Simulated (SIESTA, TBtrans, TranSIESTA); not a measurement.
# Au(111) with the stacking steps - - -: electron transport

Which level of theory is enough for the transmission of Au(111) with the stacking steps - - -? The current runs along the third cell vector; the first and last atoms are layers of the leads.

Program: SIESTA 5.4.2, TranSIESTA 5.4.2 and TBtrans 5.4.2. Level of theory: PBE, numerical atomic orbitals (DZP), PseudoDojo norm-conserving files converted to PSML; other levels are named step by step, in the first sound run; inputs show where later runs differ. Results are calculated unless marked as measured.

This is a report of a sequence of runs, with most program output left out.

### Step 1. Starting point

The cell holds 15 atoms: 15 Au. Its edges and angles: a = 2.949 Å, b = 2.949 Å, c = 36.113 Å, α = 90.0°, β = 90.0°, γ = 60.0°. Regions: left electrode layer, 3 atoms (3 Au); scattering region, 9 atoms (9 Au); right electrode layer, 3 atoms (3 Au). The structure's axis is c.

As a file:

```xyz
15
Lattice="2.9486 0.0000 0.0000 1.4743 2.5536 0.0000 0.0000 0.0000 36.1133" Properties=species:S:1:pos:R:3 pbc="T T T"
Au    0.0000    0.0000    1.2038
Au    1.4743    0.8512    3.6113
Au    2.9486    1.7024    6.0189
Au    0.0000    0.0000    8.4264
Au    1.4743    0.8512   10.8340
Au    2.9486    1.7024   13.2415
Au    1.4743    0.8512   15.6491
Au    0.0000    0.0000   18.0566
Au    2.9486    1.7024   20.4642
Au    0.0000    0.0000   22.8717
Au    1.4743    0.8512   25.2793
Au    2.9486    1.7024   27.6868
Au    0.0000    0.0000   30.0944
Au    1.4743    0.8512   32.5019
Au    2.9486    1.7024   34.9095
```

### Step 2. One principal layer of the lead

The half-infinite leads enter through self-energies, which come from the Hamiltonian of one bulk principal layer. This run also gives the lead's Fermi level, to which the junction is matched.

File ELEC.fdf:

```
SystemLabel ELEC
NumberOfAtoms 3
NumberOfSpecies 1
%block ChemicalSpeciesLabel
  1 79 Au
%endblock ChemicalSpeciesLabel
LatticeConstant 1.0 Ang
%block LatticeVectors
  2.948635 0.000000 0.000000
  1.474318 2.553593 0.000000
  0.000000 0.000000 7.222652
%endblock LatticeVectors
AtomicCoordinatesFormat Ang
%block AtomicCoordinatesAndAtomicSpecies
  0.000000 0.000000 1.203775 1
  1.474318 0.851198 3.611326 1
  2.948635 1.702395 6.018877 1
%endblock AtomicCoordinatesAndAtomicSpecies
XC.Functional GGA
XC.Authors PBE
PAO.BasisSize DZP
PAO.EnergyShift 0.01 Ry
PAO.SplitNorm 0.15
Mesh.Cutoff 300 Ry
ElectronicTemperature 300 K
Spin non-polarized
MaxSCFIterations 200
SCF.MustConverge true
SCF.DM.Tolerance 0.0001
SCF.H.Tolerance 0.001 eV
SCF.Mixer.Method Pulay
SCF.Mixer.Weight 0.05
SCF.Mixer.History 10
WriteMullikenPop 1
%block kgrid.MonkhorstPack
  10 0 0 0.0
  0 10 0 0.0
  0 0 14 0.0
%endblock kgrid.MonkhorstPack
Diag.ParallelOverK true
TS.HS.Save true
TS.DE.Save true
```

Launch:

```console
$ OMP_NUM_THREADS=1 mpirun -n 4 siesta ELEC.fdf > dzp.lead.out
```

Wall time 7.3 s (4 MPI ranks of Arm Neoverse V1, shared host); peak memory 0.63 GiB.

Numbers from this step:

```yaml
free_energy: -12094.4277 eV
fermi_energy: -1.592 eV
orbitals: 57
largest_coupling_past_the_next_principal_layer: 0 eV
```

SIESTA lists orbital radii in bohr. The longest on the lead's atoms, 6.13 bohr, is 3.24 Å, so two such orbitals overlap up to 6.49 Å; the nearest atoms of layers two apart are 9.78 Å apart. The projectors of the pseudopotentials let the Hamiltonian reach a little farther than the overlap.

A principal layer may touch only the next one. The stored Hamiltonian has no element past the next layer.

### Step 3. Self-consistent junction, 0 V, case PBE, DZP

This step: PBE, numerical atomic orbitals (DZP), PseudoDojo norm-conserving files converted to PSML; open system by non-equilibrium Green functions (TranSIESTA 5.4.2).

The scattering region is made self-consistent with the leads attached; the density comes from a contour in the complex plane, and the charge is free to flow in or out.

File DEV.fdf:

```
SystemLabel DEV
NumberOfAtoms 15
NumberOfSpecies 1
%block ChemicalSpeciesLabel
  1 79 Au
%endblock ChemicalSpeciesLabel
LatticeConstant 1.0 Ang
%block LatticeVectors
  2.948635 0.000000 0.000000
  1.474318 2.553593 0.000000
  0.000000 0.000000 36.113259
%endblock LatticeVectors
AtomicCoordinatesFormat Ang
%block AtomicCoordinatesAndAtomicSpecies
  0.000000 0.000000 1.203775 1
  1.474318 0.851198 3.611326 1
  2.948635 1.702395 6.018877 1
  0.000000 0.000000 8.426427 1
  1.474318 0.851198 10.833978 1
  2.948635 1.702395 13.241528 1
  1.474318 0.851198 15.649079 1
  0.000000 0.000000 18.056630 1
  2.948635 1.702395 20.464180 1
  0.000000 0.000000 22.871731 1
  1.474318 0.851198 25.279282 1
  2.948635 1.702395 27.686832 1
  0.000000 0.000000 30.094383 1
  1.474318 0.851198 32.501933 1
  2.948635 1.702395 34.909484 1
%endblock AtomicCoordinatesAndAtomicSpecies
XC.Functional GGA
XC.Authors PBE
PAO.BasisSize DZP
PAO.EnergyShift 0.01 Ry
PAO.SplitNorm 0.15
Mesh.Cutoff 300 Ry
ElectronicTemperature 300 K
Spin non-polarized
MaxSCFIterations 200
SCF.MustConverge true
SCF.DM.Tolerance 0.002
SCF.H.Tolerance 0.03 eV
TS.SCF.DM.Tolerance 0.0001
TS.SCF.H.Tolerance 2.205e-04 Ry
SCF.Mixer.Method Pulay
SCF.Mixer.Weight 0.05
SCF.Mixer.History 10
WriteMullikenPop 1
%block kgrid.MonkhorstPack
  10 0 0 0.0
  0 10 0 0.0
  0 0 2 0.0
%endblock kgrid.MonkhorstPack
%block TS.Elecs
  Left
  Right
%endblock TS.Elecs
%block TS.Elec.Left
  HS ELEC.TSHS
  DM-init bulk
  chemical-potential Left
  semi-inf-direction -A3
  electrode-position 1
  bulk true
  Eta 0.0001 eV
  Out-of-core true
  tbt.Out-of-core false
%endblock TS.Elec.Left
%block TS.Elec.Right
  HS ELEC.TSHS
  DM-init bulk
  chemical-potential Right
  semi-inf-direction +A3
  electrode-position end -1
  bulk true
  Eta 0.0001 eV
  Out-of-core true
  tbt.Out-of-core false
%endblock TS.Elec.Right
%block TS.ChemPots
  Left
  Right
%endblock TS.ChemPots
%block TS.ChemPot.Left
  mu V/2
  contour.eq
    begin
      C-Left
      T-Left
    end
%endblock TS.ChemPot.Left
%block TS.Contour.C-Left
  part circle
  from -130.0 eV + V/2 to -10 kT + V/2
  points 40
  method g-legendre
%endblock TS.Contour.C-Left
%block TS.Contour.T-Left
  part tail
  from prev to inf
  points 10
  method g-fermi
%endblock TS.Contour.T-Left
%block TS.ChemPot.Right
  mu -V/2
  contour.eq
    begin
      C-Right
      T-Right
    end
%endblock TS.ChemPot.Right
%block TS.Contour.C-Right
  part circle
  from -130.0 eV - V/2 to -10 kT - V/2
  points 40
  method g-legendre
%endblock TS.Contour.C-Right
%block TS.Contour.T-Right
  part tail
  from prev to inf
  points 10
  method g-fermi
%endblock TS.Contour.T-Right
TS.Elecs.Neglect.Principal true
TS.Contours.Eq.Pole 2.5 eV
%block TS.Contours.nEq
  neq
%endblock TS.Contours.nEq
%block TS.Contour.nEq.neq
  part line
  from -|V|/2 - 5 kT to |V|/2 + 5 kT
  delta 0.02 eV
  method mid-rule
%endblock TS.Contour.nEq.neq
Diag.ParallelOverK true
SaveElectrostaticPotential true
DM.UseSaveDM true
SolutionMethod transiesta
TS.Voltage 0 eV
TS.SCF.dQ.Converge false
TS.Contours.nEq.Eta 0.005 eV
```

Launch:

```console
$ OMP_NUM_THREADS=1 mpirun -n 4 siesta DEV.fdf > dzp.scf0.out
```

Wall time 2 min (4 MPI ranks); peak memory 0.82 GiB.

Numbers from this step:

```
orbitals                         : 285
excess charge of the open region : 0.0032 e
```

The open region is not held to a fixed charge; it ends 0.0032 electron over neutrality, which is small.

### Step 4. T(E) at 0 V, case PBE, DZP

This step: PBE, numerical atomic orbitals (DZP), PseudoDojo norm-conserving files converted to PSML; open system by non-equilibrium Green functions (TBtrans 5.4.2).

T(E) comes from the Green function of the saved Hamiltonian with both leads attached, energy by energy.

File TBT.fdf:

```
TS.Voltage 0 eV
%block TBT.k
  18 0 0 0.0
  0 18 0 0.0
  0 0 1 0.0
%endblock TBT.k
%block TBT.Contour.line
  from -1.02 eV to 1.02 eV
  delta 0.04 eV
  method mid-rule
%endblock TBT.Contour.line
TBT.T.Bulk true
TBT.DOS.Gf true
TBT.T.Eig 0
TBT.Elecs.Eta 0.0001 eV
%include DEV.fdf
```

Launch:

```console
$ OMP_NUM_THREADS=1 mpirun -n 4 tbtrans TBT.fdf > dzp.tbt0.out
```

Elapsed: 52 s, on 4 MPI ranks; peak memory 0.17 GiB.

Numbers from this step:

- transmission at the Fermi level: 0.7948
- open channels of the lead: 0.8053
- conductance: 0.7939 G₀
- conductance per area: 8.17e14 S/m²

One spin. Table of transmission by energy, zero at the Fermi level:

energy (eV), transmission and a bar from the least value:
```
   -1.000      0.629 
   -0.920      0.632 
   -0.800      0.645 ##
   -0.720      0.652 ###
   -0.600      0.649 ##
   -0.520      0.649 ##
   -0.440      0.651 ###
   -0.320      0.676 ######
   -0.240      0.774 ##################
   -0.160      0.805 #####################
   -0.040      0.798 ####################
    0.000      0.795 ####################
    0.040      0.791 ####################
    0.160      0.781 ##################
    0.240      0.777 ##################
    0.320      0.777 ##################
    0.440      0.782 ##################
    0.520      0.773 #################
    0.600      0.837 #########################
    0.720      0.865 #############################
    0.800      0.874 ##############################
    0.920      0.877 ##############################
    1.000      0.872 #############################
```

At the mean Fermi level; k in fractions of b1, b2. Transmission by k, the first 40 of 164 rows:

| k1 | k2 | weight | t |
| --- | --- | --- | --- |
| -0.4444 | -8.26e-18 | 0.006173 | 0.9973 |
| -0.3889 | -1.18e-17 | 0.006173 | 0.9999 |
| -0.3333 | -2.20e-17 | 0.006173 | 0.9994 |
| -0.2778 | 1.34e-17 | 0.006173 | 0.9992 |
| -0.2222 | -4.13e-18 | 0.006173 | 0.9998 |
| -0.1667 | -1.10e-17 | 0.006173 | 0.9999 |
| -0.1111 | -2.07e-18 | 0.006173 | 0.9999 |
| -0.05556 | -1.03e-18 | 0.006173 | 9.15e-9 |
| 0 | 0 | 0.003086 | 1.40e-10 |
| 0.5 | 1.20e-17 | 0.003086 | 0.9759 |
| -0.4444 | 0.05556 | 0.006173 | 0.8847 |
| -0.3889 | 0.05556 | 0.006173 | 0.9998 |
| -0.3333 | 0.05556 | 0.006173 | 0.9997 |
| -0.2778 | 0.05556 | 0.006173 | 0.9988 |
| -0.2222 | 0.05556 | 0.006173 | 0.9994 |
| -0.1667 | 0.05556 | 0.006173 | 0.9999 |
| -0.1111 | 0.05556 | 0.006173 | 0.9999 |
| -0.05556 | 0.05556 | 0.006173 | 0.9999 |
| 0 | 0.05556 | 0.006173 | 9.15e-9 |
| 0.05556 | 0.05556 | 0.006173 | 9.15e-9 |
| 0.1111 | 0.05556 | 0.006173 | 0.9999 |
| 0.1667 | 0.05556 | 0.006173 | 0.9999 |
| 0.2222 | 0.05556 | 0.006173 | 0.9999 |
| 0.2778 | 0.05556 | 0.006173 | 0.9994 |
| 0.3333 | 0.05556 | 0.006173 | 0.9988 |
| 0.3889 | 0.05556 | 0.006173 | 0.9997 |
| 0.4444 | 0.05556 | 0.006173 | 0.9998 |
| 0.5 | 0.05556 | 0.006173 | 0.8847 |
| -0.4444 | 0.1111 | 0.006173 | 7.90e-14 |
| -0.3889 | 0.1111 | 0.006173 | 0.8477 |
| -0.3333 | 0.1111 | 0.006173 | 0.9999 |
| -0.2778 | 0.1111 | 0.006173 | 0.9984 |
| -0.2222 | 0.1111 | 0.006173 | 0.9982 |
| -0.1667 | 0.1111 | 0.006173 | 0.9995 |
| -0.1111 | 0.1111 | 0.006173 | 0.9999 |
| -0.05556 | 0.1111 | 0.006173 | 0.9999 |
| 0 | 0.1111 | 0.006173 | 0.9999 |
| 0.05556 | 0.1111 | 0.006173 | 0.9999 |
| 0.1111 | 0.1111 | 0.006173 | 0.9999 |
| 0.1667 | 0.1111 | 0.006173 | 0.9999 |

Mulliken DOS an atom, one spin over height of the atomic layer and energy from the Fermi level.

Ten even steps from '0' (0.094 states/eV) to '9' (0.257 states/eV), each cell a mean:
```
321221223
322332223
433443334
555555555
544444455
211111122
111111111
110110111
111111111
221111212
222222222
333443322
445665444
678888766
866446789
100000011
000000000
000000000
100110001
111111112
222222222
544554444
```
Columns: height of the atomic layer (Å) from 8.43 to 27.7; rows upwards: energy from the Fermi level (eV) from -1 to 1.

One spin. Table of open channels of the lead by energy, zero at the Fermi level:

| energy (eV) | open channels of the lead |
| --- | --- |
| -1.000 | 0.669 |
| -0.920 | 0.669 |
| -0.880 | 0.670 |
| -0.800 | 0.670 |
| -0.720 | 0.670 |
| -0.640 | 0.670 |
| -0.600 | 0.676 |
| -0.520 | 0.676 |
| -0.440 | 0.713 |
| -0.360 | 0.750 |
| -0.320 | 0.803 |
| -0.240 | 0.824 |
| -0.160 | 0.824 |
| -0.120 | 0.805 |
| -0.040 | 0.805 |
| 0.000 | 0.805 |
| 0.040 | 0.805 |
| 0.120 | 0.805 |
| 0.160 | 0.805 |
| 0.240 | 0.805 |
| 0.320 | 0.805 |
| 0.360 | 0.805 |
| 0.440 | 0.805 |
| 0.520 | 0.805 |
| 0.600 | 0.861 |
| 0.640 | 0.861 |
| 0.720 | 0.879 |
| 0.800 | 0.879 |
| 0.880 | 0.879 |
| 0.920 | 0.879 |
| 1.000 | 0.879 |

One spin; device region. Density of states, device against energy, zero at the Fermi level; read off at these points:

| energy (eV) | density of states, device (states/eV) |
| --- | --- |
| -1.000 | 1.72 |
| -0.960 | 1.46 |
| -0.880 | 1.21 |
| -0.840 | 1.15 |
| -0.800 | 1.12 |
| -0.720 | 1.03 |
| -0.680 | 0.971 |
| -0.640 | 0.929 |
| -0.560 | 0.871 |
| -0.520 | 0.855 |
| -0.440 | 0.917 |
| -0.400 | 0.930 |
| -0.360 | 1.14 |
| -0.280 | 2.39 |
| -0.240 | 1.95 |
| -0.200 | 1.75 |
| -0.120 | 1.46 |
| -0.080 | 1.39 |
| -0.040 | 1.32 |
| 0.000 | 1.26 |
| 0.040 | 1.21 |
| 0.080 | 1.17 |
| 0.120 | 1.13 |
| 0.200 | 1.08 |
| 0.240 | 1.06 |
| 0.280 | 1.04 |
| 0.360 | 1.02 |
| 0.400 | 1.02 |
| 0.440 | 1.05 |
| 0.520 | 1.07 |
| 0.560 | 1.33 |
| 0.600 | 1.74 |
| 0.640 | 1.47 |
| 0.680 | 1.54 |
| 0.720 | 1.74 |
| 0.800 | 1.39 |
| 0.840 | 1.33 |
| 0.880 | 1.29 |
| 0.960 | 1.23 |
| 1.000 | 1.20 |

The conductance is 0.794 G0. By hand: With G0 = 2e²/h = 77.48 µS, G = 0.794 × 77.48 µS = 61.5 µS, a resistance of 16.3 kΩ a cell. Per area that is a resistance of 0.00122 Ω µm².

### Step 5. Self-consistent junction, 0 V, case functional LDA

This step: LDA, numerical atomic orbitals (DZP), PseudoDojo norm-conserving files converted to PSML; open system by non-equilibrium Green functions (TranSIESTA 5.4.2).

Changed here: functional LDA. The functional moves the levels of the channel against the Fermi level. The electrode was run again at this level first.

Edit DEV.fdf of step 3 so:

```diff
@@ -30,4 +30,4 @@
 %endblock AtomicCoordinatesAndAtomicSpecies
-XC.Functional GGA
-XC.Authors PBE
+XC.Functional LDA
+XC.Authors PW92
 PAO.BasisSize DZP
```

Launch:

```console
$ OMP_NUM_THREADS=1 mpirun -n 4 siesta DEV.fdf > lda.scf0.out
```

The job ended after 2 min (4 MPI ranks; peak memory 0.82 GiB).

The open region is not held to a fixed charge; it ends 0.0035 electron over neutrality, which is small.

### Step 6. Transmission at zero bias, case functional LDA

This step: LDA, numerical atomic orbitals (DZP), PseudoDojo norm-conserving files converted to PSML; open system by non-equilibrium Green functions (TBtrans 5.4.2).

TBT.fdf is that of step 4.

Launch:

```console
$ OMP_NUM_THREADS=1 mpirun -n 4 tbtrans TBT.fdf > lda.tbt0.out
```

Run time: 52 s. Hardware: 4 MPI ranks; peak memory 0.18 GiB.

One spin. Table of transmission by energy, zero at the Fermi level:

| energy (eV) | transmission |
| --- | --- |
| -1.000 | 0.628 |
| -0.960 | 0.624 |
| -0.880 | 0.634 |
| -0.840 | 0.638 |
| -0.800 | 0.641 |
| -0.720 | 0.649 |
| -0.680 | 0.651 |
| -0.640 | 0.652 |
| -0.560 | 0.648 |
| -0.520 | 0.648 |
| -0.440 | 0.650 |
| -0.400 | 0.652 |
| -0.360 | 0.655 |
| -0.280 | 0.731 |
| -0.240 | 0.770 |
| -0.200 | 0.793 |
| -0.120 | 0.795 |
| -0.080 | 0.798 |
| -0.040 | 0.797 |
| 0.000 | 0.794 |
| 0.040 | 0.789 |
| 0.080 | 0.785 |
| 0.120 | 0.781 |
| 0.200 | 0.777 |
| 0.240 | 0.775 |
| 0.280 | 0.775 |
| 0.360 | 0.776 |
| 0.400 | 0.777 |
| 0.440 | 0.780 |
| 0.520 | 0.773 |
| 0.560 | 0.797 |
| 0.640 | 0.847 |
| 0.680 | 0.860 |
| 0.720 | 0.866 |
| 0.800 | 0.873 |
| 0.840 | 0.875 |
| 0.880 | 0.877 |
| 0.960 | 0.872 |
| 1.000 | 0.870 |

The conductance is 0.793 G0, within 0.5 % of that of the case PBE, DZP. Per area that is a resistance of 0.00123 Ω µm².

### Step 7. The junction at zero bias, case energy shift 0.02 Ry

This step: PBE, numerical atomic orbitals (DZP), PseudoDojo norm-conserving files converted to PSML; open system by non-equilibrium Green functions (TranSIESTA 5.4.2).

Changed here: energy shift 0.02 Ry. The energy shift sets how far the orbitals reach: a smaller one gives longer tails, which matter for tunnelling. The electrode was run again at this level first.

Edit DEV.fdf of step 5 so:

```diff
@@ -30,6 +30,6 @@
 %endblock AtomicCoordinatesAndAtomicSpecies
-XC.Functional LDA
-XC.Authors PW92
+XC.Functional GGA
+XC.Authors PBE
 PAO.BasisSize DZP
-PAO.EnergyShift 0.01 Ry
+PAO.EnergyShift 0.02 Ry
 PAO.SplitNorm 0.15
```

Launch:

```console
$ OMP_NUM_THREADS=1 mpirun -n 4 siesta DEV.fdf > short.scf0.out
```

The job ended after 1.9 min (4 MPI ranks; peak memory 0.79 GiB).

The open region is not held to a fixed charge; it ends 0.0031 electron over neutrality, which is small.

### Step 8. T(E) at 0 V, case energy shift 0.02 Ry

This step: PBE, numerical atomic orbitals (DZP), PseudoDojo norm-conserving files converted to PSML; open system by non-equilibrium Green functions (TBtrans 5.4.2).

TBT.fdf is that of step 6.

Launch:

```console
$ OMP_NUM_THREADS=1 mpirun -n 4 tbtrans TBT.fdf > short.tbt0.out
```

The job ended after 51 s (4 MPI ranks; peak memory 0.18 GiB).

One spin. Transmission against energy, zero at the Fermi level:

| energy (eV) | transmission |
| --- | --- |
| -1.000 | 0.627 |
| -0.960 | 0.624 |
| -0.880 | 0.635 |
| -0.840 | 0.638 |
| -0.800 | 0.640 |
| -0.720 | 0.648 |
| -0.680 | 0.647 |
| -0.640 | 0.648 |
| -0.560 | 0.648 |
| -0.520 | 0.649 |
| -0.440 | 0.651 |
| -0.400 | 0.653 |
| -0.360 | 0.659 |
| -0.280 | 0.734 |
| -0.240 | 0.776 |
| -0.200 | 0.781 |
| -0.120 | 0.799 |
| -0.080 | 0.799 |
| -0.040 | 0.796 |
| 0.000 | 0.791 |
| 0.040 | 0.786 |
| 0.080 | 0.782 |
| 0.120 | 0.779 |
| 0.200 | 0.775 |
| 0.240 | 0.774 |
| 0.280 | 0.774 |
| 0.360 | 0.775 |
| 0.400 | 0.776 |
| 0.440 | 0.762 |
| 0.520 | 0.776 |
| 0.560 | 0.799 |
| 0.640 | 0.849 |
| 0.680 | 0.842 |
| 0.720 | 0.865 |
| 0.800 | 0.873 |
| 0.840 | 0.875 |
| 0.880 | 0.877 |
| 0.960 | 0.871 |
| 1.000 | 0.870 |

The conductance is 0.791 G0, within 0.5 % of that of the case PBE, DZP. Per area that is a resistance of 0.00123 Ω µm².

### Step 9. The junction at zero bias, case basis TZP, energy shift 0.002 Ry

This step: PBE, numerical atomic orbitals (TZP), PseudoDojo norm-conserving files converted to PSML; open system by non-equilibrium Green functions (TranSIESTA 5.4.2).

Changed here: basis TZP, energy shift 0.002 Ry. A smaller basis is cheaper as a rule and a larger one more complete; the conductance shows what that is worth. The electrode was run again at this level first.

Edit DEV.fdf of step 7 so:

```diff
@@ -32,4 +32,4 @@
 XC.Authors PBE
-PAO.BasisSize DZP
-PAO.EnergyShift 0.02 Ry
+PAO.BasisSize TZP
+PAO.EnergyShift 0.002 Ry
 PAO.SplitNorm 0.15
```

Launch:

```console
$ OMP_NUM_THREADS=1 mpirun -n 4 siesta DEV.fdf > long.scf0.out
```

It took 8.8 min on 4 MPI ranks; peak memory 1.1 GiB.

The open region is not held to a fixed charge; it ends 0.0043 electron over neutrality, which is small.

### Step 10. Transmission at zero bias, case basis TZP, energy shift 0.002 Ry

This step: PBE, numerical atomic orbitals (TZP), PseudoDojo norm-conserving files converted to PSML; open system by non-equilibrium Green functions (TBtrans 5.4.2).

TBT.fdf is that of step 8.

Launch:

```console
$ OMP_NUM_THREADS=1 mpirun -n 4 tbtrans TBT.fdf > long.tbt0.out
```

Elapsed: 2.1 min, on 4 MPI ranks; peak memory 0.2 GiB.

One spin. Table of transmission by energy, zero at the Fermi level:

| energy (eV) | transmission |
| --- | --- |
| -1.000 | 0.628 |
| -0.960 | 0.629 |
| -0.880 | 0.637 |
| -0.840 | 0.642 |
| -0.800 | 0.647 |
| -0.720 | 0.656 |
| -0.680 | 0.655 |
| -0.640 | 0.654 |
| -0.560 | 0.649 |
| -0.520 | 0.649 |
| -0.440 | 0.650 |
| -0.400 | 0.652 |
| -0.360 | 0.657 |
| -0.280 | 0.750 |
| -0.240 | 0.777 |
| -0.200 | 0.794 |
| -0.160 | 0.805 |
| -0.120 | 0.793 |
| -0.080 | 0.797 |
| -0.040 | 0.798 |
| 0.000 | 0.797 |
| 0.040 | 0.793 |
| 0.080 | 0.790 |
| 0.120 | 0.786 |
| 0.200 | 0.781 |
| 0.240 | 0.779 |
| 0.280 | 0.779 |
| 0.360 | 0.779 |
| 0.400 | 0.781 |
| 0.440 | 0.784 |
| 0.520 | 0.774 |
| 0.560 | 0.797 |
| 0.640 | 0.847 |
| 0.680 | 0.852 |
| 0.720 | 0.884 |
| 0.800 | 0.874 |
| 0.840 | 0.875 |
| 0.880 | 0.876 |
| 0.960 | 0.877 |
| 1.000 | 0.875 |

The conductance is 0.795 G0, within 0.5 % of that of the case PBE, DZP. Per area that is a resistance of 0.00122 Ω µm².

### Step 11. The junction at zero bias, case basis SZP

This step: PBE, numerical atomic orbitals (SZP), PseudoDojo norm-conserving files converted to PSML; open system by non-equilibrium Green functions (TranSIESTA 5.4.2).

Changed here: basis SZP. A smaller basis is cheaper as a rule and a larger one more complete; the conductance shows what that is worth. The electrode was run again at this level first.

Edit DEV.fdf of step 9 so:

```diff
@@ -32,4 +32,4 @@
 XC.Authors PBE
-PAO.BasisSize TZP
-PAO.EnergyShift 0.002 Ry
+PAO.BasisSize SZP
+PAO.EnergyShift 0.01 Ry
 PAO.SplitNorm 0.15
```

Launch:

```console
$ OMP_NUM_THREADS=1 mpirun -n 4 siesta DEV.fdf > szp.scf0.out
```

It took 58 s on 4 MPI ranks; peak memory 0.76 GiB.

The open region is not held to a fixed charge; it ends 0.0034 electron over neutrality, which is small.

[end of part 1 of 2]

[Logs are printed without paths, hosts, clocks, repeated set-up lines and the standing remarks that a program may print on its own settings, such as how far it seeks lower states.]

[Hosts, paths, dates, database ids (printed as entryN), source tags and the programs' standing remarks are cut or masked in the printed files.]
